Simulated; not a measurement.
# Simulated STM of Pd(100)-(2x1) missing row, part 3 of 3

What would an STM show on Pd(100)-(2x1) missing row at several biases?

Plane-wave DFT, PBE-D3(BJ), built-in PAW (the session's first sound run).

So far, work function, upper face (eV): step 2 (relaxation) 4.71; step 3 (band densities for the images) 4.72.

## 4. The same run with other settings

Level of this step: plane-wave DFT, PBE-D3(BJ), built-in PAW; Tersoff-Hamann images.

A run with a changed input: it repeats the earlier run that gave the images with kpoints.mp_grid.grid from [12, 22, 1] to [3, 6, 1]; its output block differs too.

The input, input.yaml:

```yaml
crystal:
  lattice:
    - [5.5012907576, 0.0, 0.0]
    - [0.0, 2.7506453788, 0.0]
    - [0.0, 0.0, 22.835]
  atoms:
    - { symbol: Pd, position: [0.25, 0.5, 0.3722356032] }
    - { symbol: Pd, position: [0.75, 0.5, 0.3722356032] }
    - { symbol: Pd, position: [0.0, 0.0, 0.4574118677] }
    - { symbol: Pd, position: [0.5, 0.0, 0.4574118677] }
    - { symbol: Pd, position: [0.25902569, 0.5, 0.5429826114] }
    - { symbol: Pd, position: [0.74097431, 0.5, 0.5429826114] }
    - { symbol: Pd, position: [0.0, 0.0, 0.6222291742] }
kpoints:
  mp_grid: { grid: [3, 6, 1] }
hamiltonian:
  xc: pbe
  dispersion: d3bj
scf:
  occupations: { method: fermi_dirac, width: 0.05 }
  convergence: { dr2_threshold: 1.0e-09 }
  n_extra_bands: 17
efield:
  axis: 3
  dipole_correction: true
  ramp_position: 0.97
  ramp_width: 0.06
output:
  band_densities: [{ e_range: [-0.7, 0] }, { e_range: [0, 0.7] }]
  write_potential: true
  write_density: true
  volumetric_format: npy
```

Run with:

```sh
dft run input.yaml --threads 2 --pin off --max-ram 3072MiB --backend cpu --events-out ev --progress --plain --runs-dir out
```

Numbers of over 12 decimals in the logs are rounded to 6 here.

Output:

```text
[...]
Crystal: 7 atoms, lattice volume = 345.542 Å³
Basis set: ecut = 420 eV, 6775 PW (Γ)
Bands: 80, of which v1, the nominal top of the filled ones, is band 63 counted from 1 (62 counted from 0)
Symmetry: 4 space group operations
[...]
k-points: 8 of 18
[...]
SCF iter   1: F=—  HF=-48809.781224 eV  |F-HF|=—  |Δ(HF+E_count)|=         —  Δρ=9.04e-3  dr2=1.05e0  ethr=1.77e-3  p=0.024 e·Å  D=1.27e-2 V/Å  ΔV_dip=-0.29 eV  dr2_dipole=8.67e-2  V_vac-E_F(+/−)=4.54/4.83 eV  ⟨swp⟩=9.2  Hψ=3111  notcnv=0  defer=27
[...]
SCF iter  16: F=-48809.735018 eV  HF=-48809.735018 eV  |F-HF|=1.89e-10  |Δ(HF+E_count)|=  8.95e-10  Δρ=2.47e-7  dr2=4.59e-10  ethr=1.00e-12  p=0.033 e·Å  D=1.74e-2 V/Å  ΔV_dip=-0.40 eV  dr2_dipole=9.85e-12  V_vac-E_F(+/−)=4.76/5.16 eV  ⟨swp⟩=15.1  Hψ=2485  notcnv=0
SCF 1 converged in 16 iterations: F = -48809.735018 eV  dr2 = 4.59e-10
[...]
SCF converged after 16 iterations
Free energy (F): -48809.735018 eV
[...]
Internal energy: -48809.572776 eV  (E = F + TS)
E sigma→0 (E₀):  -48809.653897 eV
Entropy (-TS):   -0.162241 eV (-23.177 meV/atom)
Fermi energy:    2.417523 eV
Dipole field:    D = 0.017382 V/Å  (p = 0.033192 e·Å, saw-weighted, corrected)
Work function:   Φ+ = 4.7642 eV   Φ− = 5.1612 eV
[...]
--- Band table (eV; the first three rows and the last of 8) ---
  k-point 0: bands = [... 59 lower, 2.0768, 2.1528, 2.2244, 2.4158, 2.4902, 2.4926, 2.5792, 4.0521, ... 13 higher]
  k-point 1: bands = [... 59 lower, 1.8390, 2.0667, 2.1727, 2.2937, 2.4387, 2.6004, 3.0264, 5.0978, ... 13 higher]
  k-point 2: bands = [... 59 lower, 2.1719, 2.2024, 2.3768, 2.3871, 2.4906, 2.6351, 4.4812, 6.4702, ... 13 higher]
  k-point 7: bands = [... 59 lower, 2.3870, 2.4309, 2.4740, 2.6302, 5.3762, 5.4434, 5.8572, 5.9361, ... 13 higher]
--- Band densities, each state counted as filled ---
  window                                       electrons  max residual (eV)  cut levels
  e_range: [-0.7, 0]                           13.333333             5.5e-6           0
  e_range: [0, 0.7]                             3.777778             8.4e-5           0
```

The job ended after 33 s (2 threads of Arm Neoverse N1, shared host; peak memory 0.66 GiB).

```csv
quantity,this run,earlier run,difference
"work function, upper face (eV)",4.764,4.723,0.041
"work function, lower face (eV)",5.161,5.104,0.057
dipole along the normal (e·Å),0.03319,0.03185,0.0013
decay constant at -0.7 V (Å⁻¹),1.248,1.238,0.011
decay constant at +0.7 V (Å⁻¹),1.098,1.112,-0.014
```

What moves beyond 0.01 in its unit (for the dipole 0.5 % and 5e-5 e·Å): dipole along the normal (+0.00134 e·Å), work function, lower face (+0.0571 eV), work function, upper face (+0.0411 eV), decay constant at +0.7 V (-0.0136 Å⁻¹) and decay constant at -0.7 V (+0.0107 Å⁻¹).

The change shows in the results, which are not taken further.

## 5. A changed input

An input spoilt on purpose, to show how the run answers: it repeats the earlier run that gave the images with crystal.atoms[5].position from [0.74097431, 0.5, 0.5429826114] to [0.01817755, 0.0, 0.45741187], and scf.max_iter set to 80; its output block differs too.

Changes to input.yaml since step 4:

```diff
@@ -11,6 +11,6 @@
     - { symbol: Pd, position: [0.25902569, 0.5, 0.5429826114] }
-    - { symbol: Pd, position: [0.74097431, 0.5, 0.5429826114] }
+    - { symbol: Pd, position: [0.01817755, 0.0, 0.45741187] }
     - { symbol: Pd, position: [0.0, 0.0, 0.6222291742] }
 kpoints:
-  mp_grid: { grid: [3, 6, 1] }
+  mp_grid: { grid: [12, 22, 1] }
 hamiltonian:
@@ -22,2 +22,3 @@
   n_extra_bands: 17
+  max_iter: 80
 efield:
```

Output:

```text
scf.n_extra_bands = 17 over 63 filled bands (N_el = 126.0): the run solves 80 bands
Engine: dft, aarch64-unknown-linux-gnu
Pseudopotentials: kind: paw
Pseudopotential: Pd, paw, valence charge 18, recommended cutoff 420 eV (normal), Pd.paw
Functional definition: PBE
  parameter kappa = 0.804
  parameter beta = 0.066725
  exchange = pbe_x(kappa = kappa, mu = beta*pi^2/3)
  correlation = pbe_c(beta = beta)
Crystal: 7 atoms, lattice volume = 345.542 Å³
Basis set: ecut = 420 eV, 6775 PW (Γ)
Bands: 80, of which v1, the nominal top of the filled ones, is band 63 counted from 1 (62 counted from 0)
Symmetry: 2 space group operations
Space group: Pm (ITA 6), of the structure as read, at distance tolerance 7.0e-5 Å
k-points: 84 of 264 (time reversal used)
Non-local potential: Pd, projectors of the file, l = 0: 2, l = 1: 2, l = 2: 2, l = 3: 1
PAW form: soft (Blöchl's): semilocal exchange-correlation on the pseudo side does not see the compensation charge
PAW one-centre angular grid: Pd, 590 points (default); XC on 64 Gauss nodes
Initial density: superposition of atomic densities (neutral atoms: chi_scale 0, normalization atom), corrected by the library's trained network
Initial wavefunctions: pseudopotential atomic-orbital guess
Functional: x = pbe(κ = 0.804, μ = 0.219515), c = pbe(β = 0.066725)
SCF iter   1: F=—  HF=-465208.290675 eV  |F-HF|=—  |Δ(HF+E_count)|=         —  Δρ=1.45e1  dr2=5.46e5  ethr=1.77e-3  p=-1.286 e·Å  D=-6.73e-1 V/Å  ΔV_dip=15.38 eV  dr2_dipole=3.01e2  V_vac-E_F(+/−)=983.48/968.09 eV  ⟨swp⟩=85.5  Hψ=372199  notcnv=235  defer=2342
efield: sawtooth ramp at fractional position 0.9700 (set: `efield.ramp_position`, or a place that a band, a saddle search or an elastic batch's reference lends), width 0.0600; the density the first Hamiltonian is built on has a dipole p = -1.286 e·Å; the dipole correction subtracts the counter field D = -6.73e-1 V/Å, which shifts the + side's vacuum level by +15.38 eV against the − side's; the planar-averaged density in the ramp window peaks in size at 1.3e-3 e/Å³
preconditioner: auto → LDOS  [metal: Δε(μ)=0.114 eV  Ē_g=275.548 eV  σ=0.050 eV  W_gap=0.45  n_scr=58 (ndim 8)  ℏωp=3.4 eV  f_vac=0.501  D(μ)=0.37/eV (n_scr^D=2)  β→1.0]
SCF iter   2: F=—  HF=-107419.445689 eV  |F-HF|=—  |Δ(HF+E_count)|=    3.58e5  Δρ=3.36e0  dr2=2.88e5  ethr=1.77e-3  p=29.277 e·Å  D=1.53e1 V/Å  ΔV_dip=-350.10 eV  dr2_dipole=8.92e4  V_vac-E_F(+/−)=-33.76/316.60 eV  ⟨swp⟩=46.0  Hψ=409153  notcnv=4482  defer=1400
Error: SIGTERM received: cancelled by the caller after 2 completed SCF iterations
```

It took 10 min on 2 threads; peak memory 1.5 GiB.

The run was cut off at its time limit.

The program's message: “Error: SIGTERM received: cancelled by the caller after 2 completed SCF iterations”

The fault put into the input: atoms that overlap.

## 6. Summary of results

```
work function                                                       : 4.72 eV
filled states, sample bias -0.2 V, setpoint the mean density at 4 Å : corrugation 0.56 Å, highest over Pd
filled states, sample bias -0.7 V, setpoint the mean density at 4 Å : corrugation 0.69 Å, highest over Pd
filled states, sample bias -1.5 V, setpoint the mean density at 4 Å : corrugation 0.67 Å, highest over Pd
empty states, sample bias +0.2 V, setpoint the mean density at 4 Å  : corrugation 0.65 Å, highest over Pd
empty states, sample bias +0.7 V, setpoint the mean density at 4 Å  : corrugation 0.61 Å, highest over Pd
empty states, sample bias +1.5 V, setpoint the mean density at 4 Å  : corrugation 0.68 Å, highest over Pd
```

What this shows: The bright spots lie over Pd in the filled states and over Pd in the empty states, with corrugations from 0.56 to 0.69 Å. Between 3 and 5 Å the density falls as exp(−2κz) with κ from 1.07 to 1.26 Å⁻¹, so the current drops by a factor of 8.5 to 12 per ångström. The Tersoff-Hamann model takes an s-wave tip and leaves out forces between tip and sample. Images nearer than 3 Å are at the edge of what it can describe. The in-plane cell was held at the value typed in, not relaxed. Spin-orbit coupling is left out, which matters for the bands of elements this heavy.

[Logs are printed without paths, hosts, clocks, repeated set-up lines and the standing remarks that a program may print on its own settings, such as how far it seeks lower states.]

[Hosts, paths, dates, database ids (printed as entryN), source tags and the programs' standing remarks are cut or masked in the printed files.]
